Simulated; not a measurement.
# Liquid MgCl2 from DFT dynamics (102 atoms): atom by atom

The starting structure: 102 atoms (34 Mg, 68 Cl) packed at random in a cube at 1.64 g/cm³ and pushed apart as soft spheres, cations and anions kept from their own kind; a start for melting by ab initio MD, not an equilibrated structure. The density is the measured one of the melt at 1100 K (1.6438 g/cm³).

Geometry: the frame at 2336 fs of a trajectory, stage 'liquid at 1100 K' (instantaneous temperature 1166 K). Computed with an electronic-structure code: Kohn-Sham DFT, PBE+D3(BJ), PAW (set soft_2), plane waves; cutoff 420 eV, Γ point, fermi-dirac smearing of 0.095 eV; density 1.64 g/cm³.

Cell vectors (Å):

```
14.843 0.000 0.000
0.000 14.843 0.000
0.000 0.000 14.843
```

Positions in Å, forces in eV/Å:

```csv
atom,x,y,z,fx,fy,fz
Mg1,13.523,7.350,10.486,-2.105,0.697,-1.062
Mg2,2.885,3.658,1.517,1.098,1.253,-0.307
Mg3,14.071,12.207,6.746,0.815,0.866,0.885
Mg4,13.695,8.763,13.681,-0.399,-1.322,0.672
Mg5,5.551,4.323,13.983,-1.219,-0.066,0.526
Mg6,9.607,11.529,12.691,0.009,-0.655,1.031
Mg7,9.680,11.545,9.122,-0.704,0.049,-0.073
Mg8,10.384,2.641,2.718,-0.615,0.295,1.191
Mg9,3.230,3.705,5.155,-0.167,0.293,0.288
Mg10,8.649,6.879,8.428,-0.637,-0.303,0.181
Mg11,8.768,5.760,4.526,0.422,-0.133,-0.720
Mg12,5.522,4.361,7.852,0.171,0.410,-1.033
Mg13,4.418,1.118,10.814,-0.837,-0.093,0.701
Mg14,12.411,0.304,13.248,-0.115,-0.034,-0.074
Mg15,11.737,8.520,7.442,0.153,0.255,-1.212
Mg16,5.322,0.209,4.145,-0.026,1.176,1.408
Mg17,12.515,0.187,8.614,1.210,-0.392,-0.274
Mg18,9.087,13.997,3.543,-0.253,1.059,-0.227
Mg19,12.317,7.463,2.308,0.808,-0.103,-0.948
Mg20,6.844,10.407,7.112,-0.725,0.212,-0.576
Mg21,0.756,0.858,10.638,0.932,1.022,0.158
Mg22,13.848,13.405,1.590,1.683,-1.883,0.601
Mg23,10.800,10.745,2.718,0.997,-0.331,-1.178
Mg24,7.073,9.494,2.589,-0.804,-0.301,-0.637
Mg25,11.979,3.589,10.356,0.455,-0.414,-1.168
Mg26,5.445,10.491,13.108,-0.585,-1.358,0.169
Mg27,14.368,11.947,13.169,0.217,-0.119,0.331
Mg28,9.654,3.244,13.430,-0.063,0.527,0.562
Mg29,5.487,6.577,10.668,-0.338,0.299,0.572
Mg30,6.598,13.331,11.104,-0.844,0.708,0.008
Mg31,0.070,4.045,3.168,0.402,0.282,1.910
Mg32,14.185,9.516,4.878,-0.025,-0.324,-0.598
Mg33,12.436,0.185,3.858,0.031,0.541,0.798
Mg34,2.831,12.900,6.721,-0.242,-1.186,0.897
Cl35,10.396,6.822,6.697,-0.918,-0.760,-0.055
Cl36,3.525,2.172,3.292,0.436,-0.337,0.087
Cl37,12.432,5.574,9.176,0.206,0.054,-0.291
Cl38,8.645,11.365,2.736,-1.084,0.216,-0.290
Cl39,11.807,12.722,13.692,-0.098,-0.429,-0.669
Cl40,4.231,6.298,8.606,0.843,0.032,1.290
Cl41,10.196,1.379,5.108,0.853,-0.558,-1.076
Cl42,3.052,14.513,5.241,0.572,0.346,-0.660
Cl43,10.028,10.153,10.868,-0.042,-0.096,0.345
Cl44,1.083,12.572,8.348,-0.823,-0.441,-0.926
Cl45,4.074,2.396,14.742,0.330,0.331,-0.194
Cl46,0.814,3.219,5.320,-0.079,-0.021,-0.083
Cl47,7.772,7.460,10.737,-0.072,-0.470,-0.913
Cl48,12.495,10.877,5.896,-1.109,-0.681,0.148
Cl49,14.610,8.373,2.894,-0.402,-0.533,-0.136
Cl50,5.277,9.487,0.890,0.272,0.460,-0.064
Cl51,8.926,0.868,2.024,-0.186,-0.589,-0.605
Cl52,4.884,5.323,5.626,0.372,-0.272,-0.050
Cl53,5.713,9.785,4.359,0.290,0.474,0.955
Cl54,9.621,9.946,7.364,0.006,0.194,0.003
Cl55,7.261,13.710,4.749,-1.269,-0.539,0.324
Cl56,6.233,1.805,5.663,-0.428,-0.255,-0.596
Cl57,4.564,8.198,12.649,0.467,-0.247,-0.887
Cl58,0.025,13.880,14.323,0.517,0.455,0.606
Cl59,7.648,3.607,14.570,-0.087,0.050,-0.005
Cl60,7.870,7.293,3.005,-0.070,-0.007,0.003
Cl61,5.191,14.465,12.861,0.217,-0.311,-0.738
Cl62,10.874,9.634,0.345,0.218,0.568,0.080
Cl63,0.769,11.350,5.250,0.995,0.004,-0.388
Cl64,11.021,12.977,3.920,0.707,0.258,0.537
Cl65,7.560,12.449,8.545,-0.130,-0.457,-0.265
Cl66,13.421,2.524,11.827,0.190,-0.869,0.507
Cl67,6.686,0.874,10.116,-0.484,-0.450,-0.196
Cl68,2.516,2.596,11.597,-0.051,-0.874,-0.561
Cl69,7.595,10.538,13.887,1.295,0.740,-0.580
Cl70,13.543,7.659,6.109,0.152,-0.316,0.003
Cl71,12.931,2.438,3.074,-0.447,0.427,0.402
Cl72,2.247,5.526,3.421,-0.538,-0.856,-0.200
Cl73,8.871,13.471,11.686,-0.093,-0.393,-0.321
Cl74,13.123,11.231,2.628,0.752,0.502,-0.793
Cl75,10.055,1.047,13.019,1.041,-0.487,-0.031
Cl76,14.085,14.013,11.375,-0.887,-0.126,-0.200
Cl77,8.125,4.550,7.769,-0.715,0.497,0.230
Cl78,0.206,6.564,11.649,1.955,-0.683,1.385
Cl79,12.926,6.790,0.077,0.357,0.289,0.500
Cl80,10.405,4.497,11.608,-1.128,0.370,0.683
Cl81,14.774,14.479,3.441,-0.114,-0.275,-0.035
Cl82,2.544,14.265,10.178,1.378,0.556,0.495
Cl83,5.888,4.101,11.499,-0.309,0.989,0.061
Cl84,10.740,3.554,0.685,0.673,0.288,-1.091
Cl85,11.195,1.936,8.497,-0.431,1.053,0.778
Cl86,13.173,14.390,6.384,-0.012,-0.038,-0.360
Cl87,13.102,9.265,8.984,0.555,0.398,0.957
Cl88,5.107,11.368,10.850,0.566,0.314,0.658
Cl89,4.434,11.182,7.018,0.217,0.206,0.304
Cl90,4.198,5.808,0.736,0.425,-1.162,-0.723
Cl91,7.005,8.058,7.122,-0.139,-0.139,0.194
Cl92,0.084,1.357,8.491,-0.928,-0.154,0.304
Cl93,11.101,5.650,3.185,0.085,-0.752,0.570
Cl94,14.367,10.060,11.955,-0.358,0.330,-1.866
Cl95,11.493,12.789,8.775,1.038,0.840,0.074
Cl96,11.767,7.755,12.001,0.368,0.261,0.242
Cl97,0.853,10.248,14.618,-0.906,0.401,0.364
Cl98,0.622,3.374,1.173,-0.106,-0.460,-1.502
Cl99,8.246,3.806,3.341,0.231,0.277,0.534
Cl100,3.839,2.844,7.780,-0.463,-0.437,0.153
Cl101,10.854,8.628,3.571,-0.318,0.837,1.177
Cl102,12.267,14.771,1.204,-2.052,1.527,-0.409
```

Only the Γ point is sampled, in a cell whose shortest periodic width is 15 Å.

The r.m.s. force component is 0.671 eV/Å; the longest force, 2.60 eV/Å, acts on Mg22. The energy lies 20.9 meV/atom above that of the first step of this run.

Run time: 14 min on 1 × NVIDIA GB200 with 32 threads of Arm Neoverse V2, shared host (dynamics of 2240 steps, PBE+D3(BJ), MgCl2, 102 atoms, k-mesh 1×1×1, cutoff 420 eV).

[Logs are printed without paths, hosts, clocks, repeated set-up lines and the standing remarks that a program may print on its own settings, such as how far it seeks lower states.]

[Hosts, paths, dates, database ids (printed as entryN), source tags and the programs' standing remarks are cut or masked in the printed files.]
